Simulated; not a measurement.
# The 1T-NiO2 bilayer (AA) under a gate, part 2 of 3

How does the 1T-NiO2 bilayer (AA) take up charge from its gate?

Plane-wave DFT, PBE-D3(BJ), built-in PAW.

So far. Step 2 (Relaxing the slab): The lattice constant a goes from 2.590 to 2.812 Å.

### 3. Gated layer, added electrons 0, start network

The slab is cut off from its images along the normal. A charged sheet stands for each gate, the layer takes the opposite charge, and a barrier ahead of the sheet keeps electrons from leaking to it. The uncharged case sets the zero; a dense mesh is needed because few carriers fill a small part of the zone.

The cell differs from the one that the last finished run ended in (c 44.780 → 43.254 Å).

input.yaml reads:

```yaml
crystal:
  lattice:
    - [2.8122418883, 0.0, 0.0]
    - [-1.4061209441, 2.4354729168, 0.0]
    - [0.0, 0.0, 43.2537298277]
  atoms:
    - { symbol: O, position: [0.6666666667, 0.3333333333, 0.42655281] }
    - { symbol: Ni, position: [0.0, 0.0, 0.4484173622] }
    - { symbol: O, position: [0.3333333333, 0.6666666667, 0.4701984643] }
    - { symbol: O, position: [0.6666666667, 0.3333333333, 0.5298015357] }
    - { symbol: Ni, position: [0.0, 0.0, 0.5515826378] }
    - { symbol: O, position: [0.3333333333, 0.6666666667, 0.57344719] }
  periodic: [true, true, false]
  symmetry: { detect: true }
kpoints:
  mp_grid: { grid: [66, 66, 1] }
  band_path:
    path: [[0, 0, 0], [0.5, 0, 0], [0.33333333, 0.33333333, 0], [0, 0, 0]]
    npoints: 16
hamiltonian:
  xc: pbe
  dispersion: d3bj
scf:
  occupations: { method: fermi_dirac, width: 0.02585 }
  convergence: { dr2_threshold: 1.0e-10 }
output:
  forces: true
  eigenvalues: true
  dos: { projected: true, e_range: [-3, 3], de: 0.01 }
  write_potential: true
  write_density: true
  volumetric_format: npy
  elf: true
external_charges:
  - { charge: 0, barrier: 10, axis: 3, height: 27.804, sigma: 0.25 }
```

On the command line:

```sh
> dft run input.yaml --threads 4 --pin off --max-ram 12288MiB --backend cpu --events-out ev --progress --plain --runs-dir out
```

Numbers of over 12 decimals in the logs are rounded to 6 here.

Log:

```text
[...]
Crystal: 6 atoms, lattice volume = 296.251 Å³
Basis set: ecut = 420 eV, 5833 PW (Γ), exchange–correlation on 40×40×600 points (8 copies of the dense FFT grid, shifted against one another)
Bands: 36, of which v1, the nominal top of the filled ones, is band 30 counted from 1 (29 counted from 0)
Symmetry: 6 space group operations
k-points: 397 of 4356 (time reversal used)
[...]
SCF iter   1: F=—  HF=-13944.278469 eV  |F-HF|=—  |Δ(HF+E_count)|=         —  Δρ=5.28e-3  dr2=5.30e-2  ethr=1.77e-3  ⟨swp⟩=15.8  Hψ=112247  notcnv=0
[...]
SCF iter  17: F=-13944.271555 eV  HF=-13944.271555 eV  |F-HF|=1.46e-10  |Δ(HF+E_count)|=  1.46e-11  Δρ=8.20e-8  dr2=2.31e-11  ethr=1.00e-12  ⟨swp⟩=9.8  Hψ=102191  notcnv=0
SCF 1 converged in 17 iterations: F = -13944.271555 eV  dr2 = 2.31e-11
[...]
NSCF: frozen V_eff on 49 k-points
[...]
SCF converged after 17 iterations
Free energy (F): -13944.271555 eV
[...]
Internal energy: -13944.271555 eV  (E = F + TS)
E sigma→0 (E₀):  -13944.271555 eV
Fermi energy:    -7.415403 eV
[...]
--- Forces (eV/Å), atoms and charges each counted from 1 ---
  atom   1  O      0.00000000     0.00000000     0.00003145
  atom   2  Ni    -0.00000000    -0.00000000    -0.00000179
  atom   3  O     -0.00000000    -0.00000000    -0.00000102
  atom   4  O      0.00000000     0.00000000    -0.00005087
  atom   5  Ni    -0.00000000    -0.00000000    -0.00100378
  atom   6  O      0.00000000    -0.00000000    -0.00195961
  external charge   1     0.00000000     0.00000000     0.00298403
  max |Σ_I F_I| component, the external charges' with the atoms': 1.59e-6 eV/Å
--- Band table (eV; the first three rows and the last of 397) ---
  k-point 0: bands = [... 26 lower, -8.9989, -8.9425, -8.2512, -8.0553, -5.7104, -5.7104, -5.6809, -5.6809, ... 2 higher]
  k-point 1: bands = [... 26 lower, -8.9933, -8.9380, -8.2480, -8.0512, -5.7183, -5.7124, -5.6890, -5.6827, ... 2 higher]
  k-point 2: bands = [... 26 lower, -8.9770, -8.9246, -8.2389, -8.0396, -5.7415, -5.7181, -5.7132, -5.6881, ... 2 higher]
  k-point 396: bands = [... 26 lower, -8.7549, -8.7548, -8.6897, -8.6896, -6.5290, -6.5290, -6.3495, -6.3495, ... 2 higher]
```

Elapsed: 2 min, on 4 threads of Intel Xeon Gold 6455B (Sapphire Rapids), shared host; peak memory 2.8 GiB; 7.9 min of CPU time.

Reading the cycles: dr2 is the Hartree energy of the density residual (eV), the measure of convergence; HF is the Harris–Foulkes estimate of the energy, which meets the free energy F at convergence.

This step gave:

```yaml
gap_on_the_k_mesh: 1.040 eV
gap_along_the_path: 1.042 eV
smallest_direct_gap_along_the_path: 1.320 eV
gap_the_smaller_of_path_and_mesh: 1.040 eV
potential_beyond_the_upper_barrier_and_gate_less_the_barrier_from_the_fermi_level: 7.408 eV
```

Running mean over a fixed 2.7 Å (it still follows the layers) of the planar mean; beyond a gate it holds the 10 eV model barrier. The electron's electrostatic potential energy less the Fermi level by z:

| z (Å) | electron's electrostatic potential energy less the Fermi level (eV) |
| --- | --- |
| 4 | 7.42 |
| 6 | 7.42 |
| 8 | 7.42 |
| 10 | 7.42 |
| 12 | 7.42 |
| 14 | 7.42 |
| 16 | 7.37 |
| 18 | -1.66 |
| 20 | -7.71 |
| 22 | 0.981 |
| 24 | -9.71 |
| 26 | 4.02 |
| 28 | 13.1 |
| 30 | 17.4 |
| 32 | 17.4 |
| 34 | 17.4 |
| 36 | 17.4 |
| 38 | 17.4 |

The density of states has structure finer than the step of the table below, so its rows give means over 0.2 eV, whole bins alone (the curve runs from -3 to 2.5 eV). Peaks (eV: height): -2.14: 13.7, -2.01: 23.7, -1.51: 12.0, -1.14: 11.5, 0.88: 13.2, 1.06: 17.5, 1.48: 11.7.

The density of states by energy, zero at the Fermi level of the run, which the smearing sets inside the gap; means over each step:

| energy (eV) | density of states (states/eV a cell) |
| --- | --- |
| -2.8 | 2.77 |
| -2.6 | 3.27 |
| -2.4 | 2.82 |
| -2.2 | 8.24 |
| -2.0 | 14.2 |
| -1.8 | 7.25 |
| -1.6 | 9.19 |
| -1.4 | 9.19 |
| -1.2 | 9.63 |
| -1.0 | 6.51 |
| -0.8 | 4.39 |
| -0.6 | 1.72 |
| -0.4 | 0 |
| -0.2 | 0 |
| 0.0 | 0 |
| 0.2 | 0 |
| 0.4 | 0 |
| 0.6 | 2.25 |
| 0.8 | 6.41 |
| 1.0 | 11.1 |
| 1.2 | 5.88 |
| 1.4 | 7.28 |
| 1.6 | 5.82 |
| 1.8 | 0.197 |
| 2.0 | 0 |

Projected DOS per atom over height of the atomic layer and energy from the Fermi level. Layers: O Ni O O Ni O from below.

Values in states/eV, 22 rows by 6 columns, each cell a mean:
```
0.00 0.00 0.00 0.00 0.00 0.00
0.00 0.00 0.00 0.00 0.00 0.00
0.00 0.00 0.00 0.00 0.00 0.00
0.77 1.02 0.76 0.76 1.01 0.76
0.99 1.39 0.99 0.99 1.39 0.99
1.26 1.92 1.32 1.32 1.92 1.26
1.18 1.93 1.19 1.20 1.94 1.18
0.34 0.57 0.27 0.27 0.57 0.34
0.00 0.00 0.00 0.00 0.00 0.00
0.00 0.00 0.00 0.00 0.00 0.00
0.00 0.00 0.00 0.00 0.00 0.00
0.00 0.00 0.00 0.00 0.00 0.00
0.13 0.42 0.31 0.31 0.42 0.13
0.74 1.28 0.61 0.61 1.28 0.74
1.20 2.23 1.07 1.07 2.23 1.20
1.28 2.10 1.23 1.23 2.10 1.28
1.11 2.16 1.12 1.12 2.16 1.11
0.96 3.20 0.94 0.94 3.20 0.95
0.65 4.14 0.64 0.64 4.15 0.65
0.46 0.75 0.45 0.45 0.75 0.46
0.52 0.57 0.53 0.53 0.57 0.52
0.35 0.58 0.35 0.35 0.58 0.35
```
Columns: height of the atomic layer (Å) from 18.4 to 24.8 (not evenly spaced); rows upwards: energy from the Fermi level (eV) from -2.98 to 2.47.

Electronic bands along the path, in eV, zero at the Fermi level of the run, which the smearing sets inside the gap:

| point | band 27 | band 28 | band 29 | band 30 | band 31 | band 32 | band 33 | band 34 |
| --- | --- | --- | --- | --- | --- | --- | --- | --- |
| Γ | -1.58 | -1.53 | -0.84 | -0.64 | 1.71 | 1.71 | 1.73 | 1.73 |
| halfway | -1.34 | -1.23 | -0.98 | -0.79 | 0.53 | 0.77 | 1.48 | 1.53 |
| M | -2.16 | -2.11 | -1.59 | -1.54 | 1.06 | 1.07 | 1.59 | 1.64 |
| halfway | -1.77 | -1.70 | -1.29 | -1.19 | 0.98 | 1.07 | 1.21 | 1.25 |
| K | -1.34 | -1.34 | -1.27 | -1.27 | 0.89 | 0.89 | 1.07 | 1.07 |
| halfway | -1.17 | -1.05 | -1.00 | -0.81 | 0.71 | 0.88 | 1.13 | 1.23 |
| Γ | -1.58 | -1.53 | -0.84 | -0.64 | 1.71 | 1.71 | 1.73 | 1.73 |

Valence density in the ca plane at fractional y = 0.000, with atoms of Ni within 0.2 Å of it. It is the smooth field of the valence electrons, not physical close to the nuclei.

Ten steps, logarithmic in the rise over the least value, from '0' (0 e/Å³) to '9' (42 e/Å³), each cell a mean:
```
00000000000000000000026884100000015885100000
00000000000000000000013442100000012442100000
00000000000000000000111111100000111111110000
00000000000000000000111111110000111111110000
00000000000000000000111111110000111111110000
00000000000000000000112321100000012331100000
00000000000000000000014763100000014763100000
00000000000000000000027995100000026995100000
```
Columns run along c (16.0 Å, from fractional 0.25 to 0.62 of the cell), rows up along a (2.8 Å). Atoms in or near the plane, at fractional coordinates: Ni at (0.45, 0.00), Ni at (0.55, 0.00).

ELF in the ca plane at fractional y = 0.000, with atoms of Ni within 0.2 Å of it. It is the smooth field of the valence electrons, not physical close to the nuclei.

Ten even steps from '0' (0.00) to '9' (0.64), each cell a mean:
```
00000000000000000000125874210000124774210000
00000000000000000001222432221001222432221000
00000000000000000125763225763004774224775200
00000000000000000148995237995016996226997410
00000000000000000147984226984005885225986310
00000000000000000013442223442002442222443100
00000000000000000000123653210000123553210000
00000000000000000000136985210000136995210000
```
Columns run along c (16.0 Å, from fractional 0.25 to 0.62 of the cell), rows up along a (2.8 Å). Atoms in or near the plane, at fractional coordinates: Ni at (0.45, 0.00), Ni at (0.55, 0.00).

Electrostatic potential energy in the ca plane at fractional y = 0.000, with atoms of Ni within 0.2 Å of it. With pseudopotentials it is smooth inside the atoms' cores, unlike the true potential.

Ten even steps from '0' (-66 eV) to '9' (0 eV), each cell a mean:
```
99999999999999999999961003899999972002799999
99999999999999999999985336899999986336899999
99999999999999999999988778999999998778999999
99999999999999999999998888999999998888999999
99999999999999999999988888999999998888999999
99999999999999999999987567899999987557899999
99999999999999999999973015899999983004899999
99999999999999999999961003899999971001799999
```
Columns run along c (16.0 Å, from fractional 0.25 to 0.62 of the cell; values clipped at the 3rd and 97th percentile), rows up along a (2.8 Å). Atoms in or near the plane, at fractional coordinates: Ni at (0.45, 0.00), Ni at (0.55, 0.00).

The gap, the smaller of path and mesh, is 1.040 eV.

### 4. Gated layer, added electrons -1×10¹³ per cm², start atoms

input.yaml, the sections that differ from step 3:

```yaml
total_charge: 0.006849
kpoints:
  mp_grid: { grid: [66, 66, 1] }
output:
  forces: true
  eigenvalues: true
  write_potential: true
  write_density: true
  volumetric_format: npy
external_charges:
  - { charge: 0, barrier: 10, axis: 3, height: 27.804, sigma: 0.25 }
  - { charge: -0.006849, axis: 3, height: 29.304, sigma: 0.42 }
# crystal, hamiltonian, scf: as in step 3
```

Log:

```text
[...]
Crystal: 6 atoms, lattice volume = 296.251 Å³
Basis set: ecut = 420 eV, 5833 PW (Γ), exchange–correlation on 40×40×600 points (8 copies of the dense FFT grid, shifted against one another)
Bands: 36, of which v1, the nominal top of the filled ones, is band 30 counted from 1 (29 counted from 0)
Symmetry: 6 space group operations
k-points: 397 of 4356 (time reversal used)
[...]
SCF iter   1: F=—  HF=-13947.167624 eV  |F-HF|=—  |Δ(HF+E_count)|=         —  Δρ=1.04e-1  dr2=2.24e1  ethr=3.10e-3  ⟨swp⟩=16.3  Hψ=105981  notcnv=0
[...]
SCF iter  20: F=-13944.215461 eV  HF=-13944.215461 eV  |F-HF|=9.09e-11  |Δ(HF+E_count)|=  1.13e-10  Δρ=1.62e-7  dr2=8.09e-11  ethr=1.00e-12  ⟨swp⟩=26.7  Hψ=143102  notcnv=0
SCF 1 converged in 20 iterations: F = -13944.215461 eV  dr2 = 8.09e-11
[...]
SCF converged after 20 iterations
Free energy (F): -13944.215461 eV
[...]
Internal energy: -13944.214674 eV  (E = F + TS)
E sigma→0 (E₀):  -13944.215068 eV
Entropy (-TS):   -0.000787 eV (-0.131 meV/atom)
Fermi energy:    -8.225053 eV
[...]
--- Forces (eV/Å), atoms and charges each counted from 1 ---
  atom   1  O     -0.00000000     0.00000000    -0.00078991
  atom   2  Ni     0.00000000    -0.00000000     0.00762883
  atom   3  O     -0.00000000    -0.00000000    -0.00523024
  atom   4  O      0.00000000     0.00000000    -0.00016161
  atom   5  Ni     0.00000000     0.00000000     0.01567060
  atom   6  O     -0.00000000    -0.00000000    -0.01923531
  external charge   1     0.00000000     0.00000000     0.00274216
  external charge   2     0.00000000     0.00000000    -0.00062027
  max |Σ_I F_I| component, the external charges' with the atoms': 4.24e-6 eV/Å
--- Band table (eV; the first three rows and the last of 397) ---
  k-point 0: bands = [... 26 lower, -9.3301, -9.2904, -8.6099, -8.4067, -6.0872, -6.0872, -6.0144, -6.0144, ... 2 higher]
  k-point 1: bands = [... 26 lower, -9.3245, -9.2860, -8.6066, -8.4026, -6.0951, -6.0891, -6.0225, -6.0163, ... 2 higher]
  k-point 2: bands = [... 26 lower, -9.3081, -9.2725, -8.5974, -8.3911, -6.1186, -6.0947, -6.0463, -6.0217, ... 2 higher]
  k-point 396: bands = [... 26 lower, -9.1252, -9.1228, -9.0356, -9.0261, -6.8935, -6.8860, -6.7015, -6.6954, ... 2 higher]
```

Elapsed: 1.8 min, on 4 threads; peak memory 2.8 GiB.

Numbers from this step:

| Item | Value |
| --- | --- |
| energy at zero smearing | -13944.2151 eV |
| potential beyond the upper barrier and gate, less the barrier, from the Fermi level | 8.606 eV |

Against the uncharged case this takes -1.20 V.

### 5. Gated layer, added electrons -2×10¹³ per cm², start atoms

Changes to input.yaml since step 4:

```diff
@@ -14,3 +14,3 @@
   symmetry: { detect: true }
-total_charge: 0.006849
+total_charge: 0.013698
 kpoints:
@@ -31,2 +31,2 @@
   - { charge: 0, barrier: 10, axis: 3, height: 27.804, sigma: 0.25 }
-  - { charge: -0.006849, axis: 3, height: 29.304, sigma: 0.42 }
+  - { charge: -0.013698, axis: 3, height: 29.304, sigma: 0.42 }
```

Log:

```text
[...]
Crystal: 6 atoms, lattice volume = 296.251 Å³
Basis set: ecut = 420 eV, 5833 PW (Γ), exchange–correlation on 40×40×600 points (8 copies of the dense FFT grid, shifted against one another)
Bands: 36, of which v1, the nominal top of the filled ones, is band 30 counted from 1 (29 counted from 0)
Symmetry: 6 space group operations
k-points: 397 of 4356 (time reversal used)
[...]
--- Band table (eV; the first three rows and the last of 397) ---
  k-point 0: bands = [... 26 lower, -9.6635, -9.6380, -8.9718, -8.7558, -6.4630, -6.4630, -6.3500, -6.3500, ... 2 higher]
  k-point 1: bands = [... 26 lower, -9.6578, -9.6335, -8.9685, -8.7517, -6.4710, -6.4649, -6.3580, -6.3519, ... 2 higher]
  k-point 2: bands = [... 26 lower, -9.6415, -9.6200, -8.9591, -8.7403, -6.4946, -6.4705, -6.3818, -6.3573, ... 2 higher]
  k-point 396: bands = [... 26 lower, -9.4981, -9.4953, -9.3778, -9.3616, -7.2602, -7.2489, -7.0490, -7.0402, ... 2 higher]
[key lines of the parts left out:]
SCF converged after 21 iterations
Free energy (F): -13944.154393 eV
Fermi energy:    -8.594072 eV
```

It took 2 min on 4 threads; peak memory 2.8 GiB.

Against the uncharged case this takes -1.94 V.

### 6. Gated layer, added electrons -4×10¹³ per cm², start atoms

Changes to input.yaml since step 5:

```diff
@@ -14,3 +14,3 @@
   symmetry: { detect: true }
-total_charge: 0.013698
+total_charge: 0.027397
 kpoints:
@@ -31,2 +31,2 @@
   - { charge: 0, barrier: 10, axis: 3, height: 27.804, sigma: 0.25 }
-  - { charge: -0.013698, axis: 3, height: 29.304, sigma: 0.42 }
+  - { charge: -0.027397, axis: 3, height: 29.304, sigma: 0.42 }
```

Log:

```text
[...]
Crystal: 6 atoms, lattice volume = 296.251 Å³
Basis set: ecut = 420 eV, 5833 PW (Γ), exchange–correlation on 40×40×600 points (8 copies of the dense FFT grid, shifted against one another)
Bands: 36, of which v1, the nominal top of the filled ones, is band 30 counted from 1 (29 counted from 0)
Symmetry: 6 space group operations
k-points: 397 of 4356 (time reversal used)
[...]
--- Band table (eV; the first three rows and the last of 397) ---
  k-point 0: bands = [... 26 lower, -10.3446, -10.3344, -9.6961, -9.4564, -7.2037, -7.2037, -7.0357, -7.0357, ... 2 higher]
  k-point 1: bands = [... 26 lower, -10.3390, -10.3297, -9.6927, -9.4524, -7.2117, -7.2056, -7.0437, -7.0376, ... 2 higher]
  k-point 2: bands = [... 26 lower, -10.3229, -10.3162, -9.6832, -9.4410, -7.2353, -7.2112, -7.0674, -7.0431, ... 2 higher]
  k-point 396: bands = [... 26 lower, -10.2367, -10.2337, -10.0717, -10.0440, -7.9919, -7.9770, -7.7453, -7.7348, ... 2 higher]
[key lines of the parts left out:]
SCF converged after 18 iterations
Free energy (F): -13944.017996 eV
Fermi energy:    -9.316255 eV
```

It took 1.8 min on 4 threads; peak memory 2.8 GiB; 7 min of CPU time.

Against the uncharged case this takes -3.41 V.

### 7. Gated layer, added electrons -7×10¹³ per cm², start atoms

Changes to input.yaml since step 6:

```diff
@@ -14,3 +14,3 @@
   symmetry: { detect: true }
-total_charge: 0.027397
+total_charge: 0.047944
 kpoints:
@@ -31,2 +31,2 @@
   - { charge: 0, barrier: 10, axis: 3, height: 27.804, sigma: 0.25 }
-  - { charge: -0.027397, axis: 3, height: 29.304, sigma: 0.42 }
+  - { charge: -0.047944, axis: 3, height: 29.304, sigma: 0.42 }
```

Log:

```text
[...]
Crystal: 6 atoms, lattice volume = 296.251 Å³
Basis set: ecut = 420 eV, 5833 PW (Γ), exchange–correlation on 40×40×600 points (8 copies of the dense FFT grid, shifted against one another)
Bands: 36, of which v1, the nominal top of the filled ones, is band 30 counted from 1 (29 counted from 0)
Symmetry: 6 space group operations
k-points: 397 of 4356 (time reversal used)
[...]
k-point 0: bands = [... 26 lower, -11.3847, -11.3835, -10.7817, -10.5151, -8.3039, -8.3039, -8.0829, -8.0829, ... 2 higher]
  k-point 1: bands = [... 26 lower, -11.3793, -11.3784, -10.7782, -10.5111, -8.3119, -8.3058, -8.0909, -8.0848, ... 2 higher]
  k-point 2: bands = [... 26 lower, -11.3650, -11.3635, -10.7684, -10.4997, -8.3355, -8.3114, -8.1144, -8.0903, ... 2 higher]
  k-point 396: bands = [... 26 lower, -11.3356, -11.3328, -11.1284, -11.0848, -9.0860, -9.0689, -8.7981, -8.7878, ... 2 higher]
[key lines of the parts left out:]
SCF converged after 20 iterations
Free energy (F): -13943.778231 eV
Fermi energy:    -10.394171 eV
```

It took 2.5 min on 4 threads; peak memory 2.8 GiB.

Against the uncharged case this takes -5.59 V.

### 8. Gated layer, added electrons -11×10¹³ per cm², start atoms

Changes to input.yaml since step 7:

```diff
@@ -14,3 +14,3 @@
   symmetry: { detect: true }
-total_charge: 0.047944
+total_charge: 0.075341
 kpoints:
@@ -31,2 +31,2 @@
   - { charge: 0, barrier: 10, axis: 3, height: 27.804, sigma: 0.25 }
-  - { charge: -0.047944, axis: 3, height: 29.304, sigma: 0.42 }
+  - { charge: -0.075341, axis: 3, height: 29.304, sigma: 0.42 }
```

Log:

```text
[...]
Crystal: 6 atoms, lattice volume = 296.251 Å³
Basis set: ecut = 420 eV, 5833 PW (Γ), exchange–correlation on 40×40×600 points (8 copies of the dense FFT grid, shifted against one another)
Bands: 36, of which v1, the nominal top of the filled ones, is band 30 counted from 1 (29 counted from 0)
Symmetry: 6 space group operations
k-points: 397 of 4356 (time reversal used)
[...]
k-point 0: bands = [... 26 lower, -12.7910, -12.7910, -12.2290, -11.9387, -9.7648, -9.7648, -9.4986, -9.4986, ... 2 higher]
  k-point 1: bands = [... 26 lower, -12.7858, -12.7854, -12.2254, -11.9347, -9.7728, -9.7667, -9.5065, -9.5005, ... 2 higher]
  k-point 2: bands = [... 26 lower, -12.7722, -12.7705, -12.2155, -11.9233, -9.7964, -9.7722, -9.5300, -9.5060, ... 2 higher]
  k-point 396: bands = [... 26 lower, -12.7957, -12.7930, -12.5550, -12.4917, -10.5430, -10.5245, -10.2155, -10.2067, ... 2 higher]
[key lines of the parts left out:]
SCF converged after 21 iterations
Free energy (F): -13943.393082 eV
Fermi energy:    -11.835143 eV
```

Run time: 2.6 min. Hardware: 4 threads; peak memory 2.8 GiB; 10 min of CPU time.

Against the uncharged case this takes -8.49 V.

(Continued in part 3 of 3.)

[Logs are printed without paths, hosts, clocks, repeated set-up lines and the standing remarks that a program may print on its own settings, such as how far it seeks lower states.]

[Hosts, paths, dates, database ids (printed as entryN), source tags and the programs' standing remarks are cut or masked in the printed files.]

[Maps of the electrostatic potential energy from the program leave out the sawtooth potential of an applied field or a dipole correction, so their vacuum need not be flat; planar profiles and work functions include it.]

[The density of states shown here was stored with 400 of the rows of the run's finer table, so its peaks can read low, often by over a quarter, or be missed, and its means over a window can be off by a tenth or more.]
